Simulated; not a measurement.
**Ti2NCl2 MXene bilayer (AA) in a perpendicular field**

Wanted: the out-of-plane response of the Ti2NCl2 MXene bilayer (AA). A positive field points along +c.

Main program and level: unnamed code; plane-wave DFT, PBE-D3(BJ), built-in PAW (set soft_1); PAW set soft_1, in the first sound run; inputs show where later runs differ.

**1. Starting point**

The cell holds 10 atoms: 4 Cl, 4 Ti and 2 N. Its edges and angles: a = 3.029 Å, b = 3.029 Å, c = 60.601 Å, α = 90.0°, β = 90.0°, γ = 120.0°. Regions: layer 1: Ti2NCl2 MXene, 5 atoms (2 Cl, 2 Ti and 1 N); layer 2: Ti2NCl2 MXene, 5 atoms (2 Cl, 2 Ti and 1 N). Vacuum lies along c.

Structure file:

```cif
data_structure
_symmetry_space_group_name_H-M 'P 1'
_symmetry_Int_Tables_number 1
_cell_length_a 3.0287
_cell_length_b 3.0287
_cell_length_c 60.6013
_cell_angle_alpha 90.000
_cell_angle_beta 90.000
_cell_angle_gamma 120.000
_cell_volume 481.43
loop_
_atom_site_label
_atom_site_type_symbol
_atom_site_fract_x
_atom_site_fract_y
_atom_site_fract_z
_atom_site_occupancy
Cl1 Cl 0.33333 0.66667 0.37788 1
Ti2 Ti 0.66667 0.33333 0.40643 1
N3 N 0.00000 0.00000 0.42615 1
Ti4 Ti 0.33333 0.66667 0.44587 1
Cl5 Cl 0.66667 0.33333 0.47442 1
Cl6 Cl 0.33333 0.66667 0.52558 1
Ti7 Ti 0.66667 0.33333 0.55413 1
N8 N 0.00000 0.00000 0.57385 1
Ti9 Ti 0.33333 0.66667 0.59357 1
Cl10 Cl 0.66667 0.33333 0.62212 1
```

**2. Relaxing the slab**

The starting cell is a guess, so the in-plane lattice and the atoms are relaxed first, with the slab cut off from its images along the normal.

The input, input.yaml:

```yaml
crystal:
  lattice:
    - [3.02874, 0.0, 0.0]
    - [-1.51437, 2.6229657815, 0.0]
    - [0.0, 0.0, 60.6013324684]
  atoms:
    - { symbol: Cl, position: [0.3333333333, 0.6666666667, 0.37787948] }
    - { symbol: Ti, position: [0.6666666667, 0.3333333333, 0.406431212] }
    - { symbol: "N", position: [0.0, 0.0, 0.4261512423] }
    - { symbol: Ti, position: [0.3333333333, 0.6666666667, 0.4458712726] }
    - { symbol: Cl, position: [0.6666666667, 0.3333333333, 0.4744230046] }
    - { symbol: Cl, position: [0.3333333333, 0.6666666667, 0.5255769954] }
    - { symbol: Ti, position: [0.6666666667, 0.3333333333, 0.5541287274] }
    - { symbol: "N", position: [0.0, 0.0, 0.5738487577] }
    - { symbol: Ti, position: [0.3333333333, 0.6666666667, 0.593568788] }
    - { symbol: Cl, position: [0.6666666667, 0.3333333333, 0.62212052] }
  periodic: [true, true, false]
kpoints:
  mp_grid: { grid: [12, 12, 1] }
hamiltonian:
  xc: pbe
  dispersion: d3bj
  pseudopotentials: { kind: paw, paw: { folder: soft_1 } }
scf:
  occupations: { method: fermi_dirac, width: 0.05 }
  convergence: { dr2_threshold: 1.0e-09 }
relax:
  f_tol: 0.004
  max_steps: 90
  cell: {}
output:
  write_potential: true
  write_density: true
  volumetric_format: npy
```

Started as:

```bash
> dft run input.yaml --threads 4 --pin off --max-ram 6144MiB --backend cpu --events-out ev --progress --plain --runs-dir out
```

Numbers of over 12 decimals in the logs are rounded to 6 here.

What it wrote:

```text
Warning: relax.cell: scf.convergence.dr2_threshold = 1e-9 eV is looser than the 1.6257358084e-10 eV advised for a relaxation that steers and ends on the stress (1e-10 eV for each atom of the cell: 10, times the square of relax.cell.stress_2d_tol = 0.05 N/m over 24.8 Å (the atoms' height at the walk's start and 5 Å past either face), 2.016e-2 GPa, over a crystal's default 0.05). What an SCF threshold leaves in a stress goes as its square root, and in the free energy as the threshold itself, and one threshold admits the most on a small cell: [figures from the program's tests cut] Set scf.convergence.dr2_threshold to 1.6257358084e-10 eV or tighter. [rest of the remark cut]
Engine: dft, aarch64-unknown-linux-gnu
Pseudopotentials: kind: paw
Pseudopotential: Cl, paw, valence charge 7, recommended cutoff 420 eV (normal), soft_1/Cl.paw
Pseudopotential: Ti, paw, valence charge 12, recommended cutoff 420 eV (normal), soft_1/Ti.paw
Pseudopotential: N, paw, valence charge 5, recommended cutoff 420 eV (normal), soft_1/N.paw
Functional definition: PBE
  parameter kappa = 0.804
  parameter beta = 0.066725
  exchange = pbe_x(kappa = kappa, mu = beta*pi^2/3)
  correlation = pbe_c(beta = beta)
Crystal: 10 atoms, lattice volume = 481.434 Å³
Basis set: ecut = 420 eV, 9287 PW (Γ), exchange–correlation on 48×48×864 points (8 copies of the dense FFT grid, shifted against one another)
Bands: 53, of which v1, the nominal top of the filled ones, is band 43 counted from 1 (42 counted from 0)
Symmetry: 12 space group operations
Space group: P-3m1 (ITA 164), of the structure as read, at distance tolerance 7.8e-5 Å
k-points: 19 of 144
Non-local potential: Cl, projectors of the file, l = 0: 2, l = 1: 2, l = 2: 1
Non-local potential: Ti, projectors of the file, l = 0: 3, l = 1: 2, l = 2: 3, l = 3: 1
Non-local potential: N, projectors of the file, l = 0: 2, l = 1: 2, l = 2: 1
PAW form: soft (Blöchl's): semilocal exchange-correlation on the pseudo side does not see the compensation charge
PAW one-centre angular grid: Cl, 110 points (default); XC on 64 Gauss nodes
PAW one-centre angular grid: Ti, 590 points (default); XC on 64 Gauss nodes
PAW one-centre angular grid: N, 110 points (default); XC on 64 Gauss nodes
Initial density: superposition of atomic densities (neutral atoms: chi_scale 0, normalization atom)
Initial wavefunctions: pseudopotential atomic-orbital guess
Functional: x = pbe(κ = 0.804, μ = 0.219515), c = pbe(β = 0.066725)
SCF iter   1: F=—  HF=-15110.795344 eV  |F-HF|=—  |Δ(HF+E_count)|=         —  Δρ=5.74e-2  dr2=3.62e1  ethr=3.10e-3  ⟨swp⟩=11.2  Hψ=6324  notcnv=0  defer=2
preconditioner: auto → LDOS  [metal: Δε(μ)=0.043 eV  Ē_g=9.242 eV  σ=0.050 eV  W_gap=0.21  n_scr=38 (ndim 8)  ℏωp=12.4 eV  f_vac=0.698  D(μ)=3.83/eV (n_scr^D=22)  β→1.0]
SCF iter   2: F=—  HF=-15106.682785 eV  |F-HF|=—  |Δ(HF+E_count)|=    4.11e0  Δρ=4.94e-2  dr2=1.75e1  ethr=3.10e-3  ⟨swp⟩=7.1  Hψ=3522  notcnv=0  defer=14
SCF iter   3: F=—  HF=-15103.542049 eV  |F-HF|=—  |Δ(HF+E_count)|=    3.14e0  Δρ=6.76e-3  dr2=2.45e-1  ethr=3.10e-3  ⟨swp⟩=6.2  Hψ=3492  notcnv=0  defer=15
SCF iter   4: F=—  HF=-15103.475024 eV  |F-HF|=—  |Δ(HF+E_count)|=   6.70e-2  Δρ=2.57e-3  dr2=4.88e-2  ethr=2.85e-4  ⟨swp⟩=4.7  Hψ=2679  notcnv=0  defer=17
SCF iter   5: F=—  HF=-15103.470973 eV  |F-HF|=—  |Δ(HF+E_count)|=   4.05e-3  Δρ=1.37e-3  dr2=1.13e-2  ethr=5.68e-5  ⟨swp⟩=3.2  Hψ=2218  notcnv=0  defer=14
SCF iter   6: F=—  HF=-15103.469151 eV  |F-HF|=—  |Δ(HF+E_count)|=   1.82e-3  Δρ=3.38e-4  dr2=4.73e-4  ethr=1.31e-5  ⟨swp⟩=3.0  Hψ=1863  notcnv=0  defer=14
SCF iter   7: F=—  HF=-15103.469190 eV  |F-HF|=—  |Δ(HF+E_count)|=   3.91e-5  Δρ=9.67e-5  dr2=3.93e-5  ethr=5.50e-7  ⟨swp⟩=3.3  Hψ=2232  notcnv=0  defer=14
SCF iter   8: F=—  HF=-15103.469247 eV  |F-HF|=—  |Δ(HF+E_count)|=   5.69e-5  Δρ=2.66e-5  dr2=1.92e-6  ethr=4.57e-8  ⟨swp⟩=3.3  Hψ=2272  notcnv=0  defer=14
SCF iter   9: F=—  HF=-15103.469534 eV  |F-HF|=—  |Δ(HF+E_count)|=   2.87e-4  Δρ=8.58e-6  dr2=3.55e-7  ethr=2.23e-9  ⟨swp⟩=3.1  Hψ=2193  notcnv=0  defer=14
SCF iter  10: F=—  HF=-15103.469534 eV  |F-HF|=—  |Δ(HF+E_count)|=   9.69e-8  Δρ=2.44e-6  dr2=2.88e-8  ethr=4.13e-10  ⟨swp⟩=3.9  Hψ=2644  notcnv=0  defer=14
SCF iter  11: F=—  HF=-15103.469534 eV  |F-HF|=—  |Δ(HF+E_count)|=   1.02e-9  Δρ=6.00e-7  dr2=1.85e-9  ethr=3.35e-11  ⟨swp⟩=3.7  Hψ=2441  notcnv=0  defer=14
SCF iter  12: F=-15103.469534 eV  HF=-15103.469534 eV  |F-HF|=5.71e-9  |Δ(HF+E_count)|=   9.03e-9  Δρ=1.85e-7  dr2=8.34e-11  ethr=1.16e-12  ⟨swp⟩=12.3  Hψ=8039  notcnv=0
SCF 1 converged in 12 iterations: F = -15103.469534 eV  dr2 = 8.34e-11
  greatest PAW one-centre occupation: 0.999 electrons in one spin orbital (limit 2), on the Ti atom at site 8 (counted from 0), in its partial waves of l = 0
relax step   1: F+E_penalty+E_count = -15103.46953388 eV  Δ(F+E_penalty+E_count) = +0.000e0 eV  max|allowed force component| = 1.717e0 eV/Å  Δτ_max = 0.0000 Å  P = +16.723 N/m  Ω = 481.434 Å³  fix = [c, alpha, beta]  reactions: c +0.000 N/m  (12 SCF iters, accepted)
Crystal: 10 atoms, lattice volume = 525.471 Å³
Basis set: ecut = 420 eV, 10151 PW (Γ), exchange–correlation on 48×48×864 points (8 copies of the dense FFT grid, shifted against one another)
Initial density: handed on by an earlier stage of this run
Initial wavefunctions: those handed on with the density
iter 1 solved again at ethr=2.75e-4 eV; its pass at ethr=3.10e-3 eV (dr2=2.37e-1 eV) is discarded
SCF iter   1: F=—  HF=-15104.494647 eV  |F-HF|=—  |Δ(HF+E_count)|=         —  Δρ=8.79e-3  dr2=2.38e-1  ethr=2.75e-4  ⟨swp⟩=3.6  Hψ=8069  notcnv=0  defer=2
preconditioner: auto → LDOS  [metal: Δε(μ)=0.036 eV  Ē_g=8.699 eV  σ=0.050 eV  W_gap=0.17  n_scr=38 (ndim 8)  ℏωp=11.9 eV  f_vac=0.711  D(μ)=4.38/eV (n_scr^D=22)  β→1.0]
SCF iter   2: F=—  HF=-15104.482963 eV  |F-HF|=—  |Δ(HF+E_count)|=   1.17e-2  Δρ=2.40e-3  dr2=3.69e-2  ethr=2.75e-4  ⟨swp⟩=4.4  Hψ=2511  notcnv=0  defer=1
SCF iter   3: F=—  HF=-15104.478078 eV  |F-HF|=—  |Δ(HF+E_count)|=   4.88e-3  Δρ=1.43e-3  dr2=1.49e-2  ethr=4.29e-5  ⟨swp⟩=3.1  Hψ=2622  notcnv=0  defer=7
SCF iter   4: F=—  HF=-15104.474411 eV  |F-HF|=—  |Δ(HF+E_count)|=   3.67e-3  Δρ=6.09e-4  dr2=2.19e-3  ethr=1.73e-5  ⟨swp⟩=2.9  Hψ=1855  notcnv=0  defer=9
SCF iter   5: F=—  HF=-15104.473826 eV  |F-HF|=—  |Δ(HF+E_count)|=   5.85e-4  Δρ=1.38e-4  dr2=1.22e-4  ethr=2.54e-6  ⟨swp⟩=2.8  Hψ=2078  notcnv=0  defer=9
SCF iter   6: F=—  HF=-15104.473787 eV  |F-HF|=—  |Δ(HF+E_count)|=   3.92e-5  Δρ=2.74e-5  dr2=3.29e-6  ethr=1.42e-7  ⟨swp⟩=3.1  Hψ=2003  notcnv=0  defer=9
[...]
relax step   4: F+E_penalty+E_count = -15104.53920211 eV  Δ(F+E_penalty+E_count) = -1.336e-2 eV  max|allowed force component| = 8.726e-2 eV/Å  Δτ_max = 0.1305 Å  P = -0.449 N/m  Ω = 537.111 Å³  energy of the carried Pulay correction = -1.136e-2 eV  fix = [c, alpha, beta]  reactions: c -0.000 N/m  (9 SCF iters, accepted)
[...]
relax step   5: F+E_penalty+E_count = -15104.54009136 eV  Δ(F+E_penalty+E_count) = -8.893e-4 eV  max|allowed force component| = 4.606e-2 eV/Å  Δτ_max = 0.0287 Å  P = +0.073 N/m  Ω = 536.347 Å³  energy of the carried Pulay correction = -1.121e-2 eV  fix = [c, alpha, beta]  reactions: c +0.000 N/m  (9 SCF iters, accepted)
[...]
relax step   6: F+E_penalty+E_count = -15104.54035628 eV  Δ(F+E_penalty+E_count) = -2.649e-4 eV  max|allowed force component| = 3.465e-3 eV/Å  Δτ_max = 0.0082 Å  P = -0.005 N/m  Ω = 536.424 Å³  energy of the carried Pulay correction = -1.123e-2 eV  fix = [c, alpha, beta]  reactions: c -0.000 N/m  (8 SCF iters, accepted)
[...]
relax step   7: F+E_penalty+E_count = -15104.55888199 eV  Δ(F+E_penalty+E_count) = -1.853e-2 eV  max|allowed force component| = 3.491e-3 eV/Å  Δτ_max = 0.0000 Å  P = +0.309 N/m  Ω = 536.424 Å³  fix = [c, alpha, beta]  reactions: c +0.000 N/m  stress off target by 3.09e-1 N/m on what of the cell is left free  SCF on the basis re-selected at this cell (its energy is not comparable with the rows above)  (6 SCF iters)
[...]
relax step   8: F+E_penalty+E_count = -15104.55887986 eV  Δ(F+E_penalty+E_count) = +2.130e-6 eV  max|allowed force component| = 4.143e-3 eV/Å  Δτ_max = 0.0062 Å  P = +0.060 N/m  Ω = 537.031 Å³  energy of the carried Pulay correction = -1.232e-4 eV  fix = [c, alpha, beta]  reactions: c +0.000 N/m  (7 SCF iters, accepted)
[...]
relax step   9: F+E_penalty+E_count = -15104.55886217 eV  Δ(F+E_penalty+E_count) = +1.769e-5 eV  max|allowed force component| = 7.973e-4 eV/Å  Δτ_max = 0.0005 Å  P = +0.000 N/m  Ω = 537.138 Å³  energy of the carried Pulay correction = -1.450e-4 eV  fix = [c, alpha, beta]  reactions: c +0.000 N/m  (6 SCF iters, accepted)
iter 1 solved again at ethr=2.69e-7 eV; its pass at ethr=3.10e-3 eV (dr2=2.31e-4 eV) is discarded
SCF iter   1: F=—  HF=-15104.558628 eV  |F-HF|=—  |Δ(HF+E_count)|=         —  Δρ=1.38e-5  dr2=3.94e-8  ethr=2.69e-7  ⟨swp⟩=6.7  Hψ=11030  notcnv=0
eigensolver tolerance schedule: the retry pair's looser diagonalisation over-reported the residual by 5867.43 of it (diagonalisation noise at 1.03 of the residual, at the tolerance the schedule requests for it); recorded, not acted on — ethr = c·dr2/N_el stays at c = 1.0e-1
SCF iter   2: F=—  HF=-15104.559003 eV  |F-HF|=—  |Δ(HF+E_count)|=   3.75e-4  Δρ=2.98e-6  dr2=6.61e-8  ethr=4.58e-11  ⟨swp⟩=6.7  Hψ=3978  notcnv=0
SCF iter   3: F=—  HF=-15104.559003 eV  |F-HF|=—  |Δ(HF+E_count)|=   1.66e-8  Δρ=6.69e-7  dr2=3.06e-9  ethr=4.58e-11  ⟨swp⟩=3.4  Hψ=1922  notcnv=0
SCF iter   4: F=-15104.559003 eV  HF=-15104.559003 eV  |F-HF|=1.04e-7  |Δ(HF+E_count)|=   9.38e-8  Δρ=4.17e-7  dr2=9.27e-10  ethr=1.16e-12  ⟨swp⟩=19.7  Hψ=9725  notcnv=0
SCF 10 converged in 4 iterations: F = -15104.559003 eV  dr2 = 9.27e-10
relax step  10: F+E_penalty+E_count = -15104.55900282 eV  Δ(F+E_penalty+E_count) = -1.407e-4 eV  max|allowed force component| = 7.996e-4 eV/Å  Δτ_max = 0.0000 Å  P = +0.000 N/m  Ω = 537.138 Å³  fix = [c, alpha, beta]  reactions: c +0.000 N/m  stress off target by 3.35e-4 N/m on what of the cell is left free  SCF on the basis re-selected at this cell (its energy is not comparable with the rows above)  (4 SCF iters)
basis re-selected at this cell: Δ(F+E_penalty+E_count) = -1.407e-4 eV, ΔP = +0.000 N/m vs the last step (what re-selecting the basis moved, of the pressure what is left beyond the Pulay correction that the steps carried, after the strain that the cell walked since its last selection, with what the two solves' SCF thresholds leave and, on support functions, any second-order correction that the steps lacked; it is no m [...]
WARN: The input density's exchange-correlation potential varies sharply where the density is thin. Do not read a vacuum level from v_tot or v_xc, or from such a field of the output density. On a cell that repeats whose density bears no net charge and no dipole along the vacuum's axis use v_es (v_loc + v_h of the components); under efield.dipole_correction with no amplitude use v_es + v_field, which holds any external [...]
SCF converged after 4 iterations
Free energy (F): -15104.559003 eV
Harris-Foulkes:  -15104.559003 eV  (|F-HF|=1.04e-7)
Internal energy: -15104.525403 eV  (E = F + TS)
E sigma→0 (E₀):  -15104.542203 eV
Entropy (-TS):   -0.033600 eV (-3.360 meV/atom)
Fermi energy:    -4.264729 eV
--- Per-component energies (eV) ---
  E_band       = -2040.019641
  E_kinetic    = 2003.040489
  E_local      = -753369.661203  (includes V_loc(G=0)·N_el)
  E_nonlocal   = 438.342681
  E_hartree    = 375420.422994
  E_xc         = -1020.476484
  E_vxc        = -1208.519407  (∫ρ·V_xc dr)
  E_paw        = -7060.034597  (= ΣΔE_a)
  E_vpaw       = -744.069262  (= ΣTr[D̂ρ^β])
  E_aug_tail   = 0.001758  (compensation charges beyond the density's cutoff)
  E_ewald      = 368487.288053
  E_disp       = -3.449093  (pairwise vdW)
  E_smearing   = -0.033600  (= −TS)
  E_closure    = -0.000000  (closes the sum)
  Σ components = -15104.559003   (vs F -15104.559003, Δ=0.00e0)
--- Forces (eV/Å), atoms counted from 1 ---
  atom   1  Cl     0.00000000     0.00000000     0.00018991
  atom   2  Ti     0.00000000     0.00000000    -0.00077282
  atom   3  N     -0.00000000    -0.00000000     0.00079956
  atom   4  Ti    -0.00000000    -0.00000000    -0.00035904
  atom   5  Cl     0.00000000     0.00000000     0.00015498
  atom   6  Cl     0.00000000     0.00000000    -0.00015498
  atom   7  Ti     0.00000000     0.00000000     0.00035904
  atom   8  N     -0.00000000     0.00000000    -0.00079956
  atom   9  Ti    -0.00000000    -0.00000000     0.00077282
  atom  10  Cl    -0.00000000    -0.00000000    -0.00018991
  max |Σ_I F_I| component: 3.04e-17 eV/Å
--- 2D stress c σ (N/m, compression-positive) ---
        0.000335       0.000000      -0.000000
        0.000000       0.000335      -0.000000
       -0.000000      -0.000000       0.000000
  P = ½ c Tr σ = 0.0003 N/m
--- Band table (eV; the first three rows and the last of 19) ---
  k-point 0: bands = [... 39 lower, -7.1982, -5.0231, -5.0231, -5.0219, -5.0219, -3.8727, -3.8534, -3.0637, ... 6 higher]
  k-point 1: bands = [... 39 lower, -7.3390, -5.1053, -5.1016, -4.8861, -4.8828, -3.8736, -3.8478, -3.2153, ... 6 higher]
  k-point 2: bands = [... 39 lower, -7.6381, -5.4199, -5.3964, -4.5596, -4.5535, -3.8764, -3.8335, -3.3177, ... 6 higher]
  k-point 18: bands = [... 39 lower, -8.8156, -4.3347, -4.3347, -4.3253, -4.3205, -4.3205, -4.2435, -2.4901, ... 6 higher]
  the weakly bound empty levels are not read free of the cell's end (no_gap_told)
--- Relaxed structure (8 steps of the walk, 8 accepted, 2 SCFs on fresh bases) ---
  F+E_penalty+E_count = -15104.55900282 eV   max|allowed force component| = 7.996e-4 eV/Å   (the final SCF, on the basis selected at the relaxed cell)
  cell:  # Å, volume = 537.1377 Å³
    - [3.199163, 0, 0]
    - [-1.599582, 2.770557, 0]
    - [0, 0, 60.6013324684]
  atoms:
    - { symbol: Cl, position: [0.333333, 0.666667, 0.386011] }
    - { symbol: Ti, position: [0.666667, 0.333333, 0.413730] }
    - { symbol: N, position: [3.2080997294880472e-18, 0, 0.430484] }
    - { symbol: Ti, position: [0.333333, 0.666667, 0.447270] }
    - { symbol: Cl, position: [0.666667, 0.333333, 0.474869] }
    - { symbol: Cl, position: [0.333333, 0.666667, 0.525131] }
    - { symbol: Ti, position: [0.666667, 0.333333, 0.552730] }
    - { symbol: N, position: [-3.2080997294880526e-18, 0, 0.569516] }
    - { symbol: Ti, position: [0.333333, 0.666667, 0.586270] }
    - { symbol: Cl, position: [0.666667, 0.333333, 0.613989] }
```

The job ended after 1.8 min (4 threads of Arm Neoverse V1, shared host; peak memory 1.3 GiB).

This run has no spin polarisation, although Ti can carry a moment.

The steps of the relaxation:

| step | energy less that of the first step (eV) | largest force component (eV/Å) | volume (Å³) |
| --- | --- | --- | --- |
| 1 | 0.0000 | 1.7173 | 481.43 |
| 2 | -1.0046 | 0.3668 | 525.47 |
| 3 | -1.0563 | 0.2866 | 537.94 |
| 4 | -1.0697 | 0.0873 | 537.11 |
| 5 | -1.0706 | 0.0461 | 536.35 |
| 6 | -1.0708 | 0.0035 | 536.42 |
| 7* | -1.0893 | 0.0035 | 536.42 |
| 8 | -1.0893 | 0.0041 | 537.03 |
| 9 | -1.0893 | 0.0008 | 537.14 |
| 10* | -1.0895 | 0.0008 | 537.14 |

Relaxation steps marked * repeat the geometry before them on a plane-wave basis chosen anew for their cell, so energy and pressure can jump there.

The run keeps the 12 symmetry operations that it works with, so distortions that break them were not tested.

| cell as run | before | after | change |
| --- | --- | --- | --- |
| a (Å) | 3.029 | 3.199 | +5.6 % |
| b (Å) | 3.029 | 3.199 | +5.6 % |

The atoms that moved most (Å, along periodic axes as changes of fractional coordinates times the final cell, across vacuum about the mean position):

| atom | dx | dy | dz | length |
| --- | --- | --- | --- | --- |
| Cl1 | 0.000 | 0.000 | 0.493 | 0.493 |
| Cl10 | 0.000 | 0.000 | -0.493 | 0.493 |
| Ti2 | 0.000 | 0.000 | 0.442 | 0.442 |
| Ti9 | 0.000 | 0.000 | -0.442 | 0.442 |
| N3 | 0.000 | 0.000 | 0.263 | 0.263 |
| N8 | 0.000 | 0.000 | -0.263 | 0.263 |
| Ti7 | 0.000 | 0.000 | -0.085 | 0.085 |
| Ti4 | 0.000 | 0.000 | 0.085 | 0.085 |

Numbers from this step:

| Quantity | Value |
| --- | --- |
| energy at zero smearing | -15104.5422 eV |

The lattice constant a goes from 3.029 to 3.199 Å.

(Part 1 of 3 ends here.)

[Logs are printed without paths, hosts, clocks, repeated set-up lines and the standing remarks that a program may print on its own settings, such as how far it seeks lower states.]

[Hosts, paths, dates, database ids (printed as entryN), source tags and the programs' standing remarks are cut or masked in the printed files.]

[Maps of the electrostatic potential energy from the program leave out the sawtooth potential of an applied field or a dipole correction, so their vacuum need not be flat; planar profiles and work functions include it.]
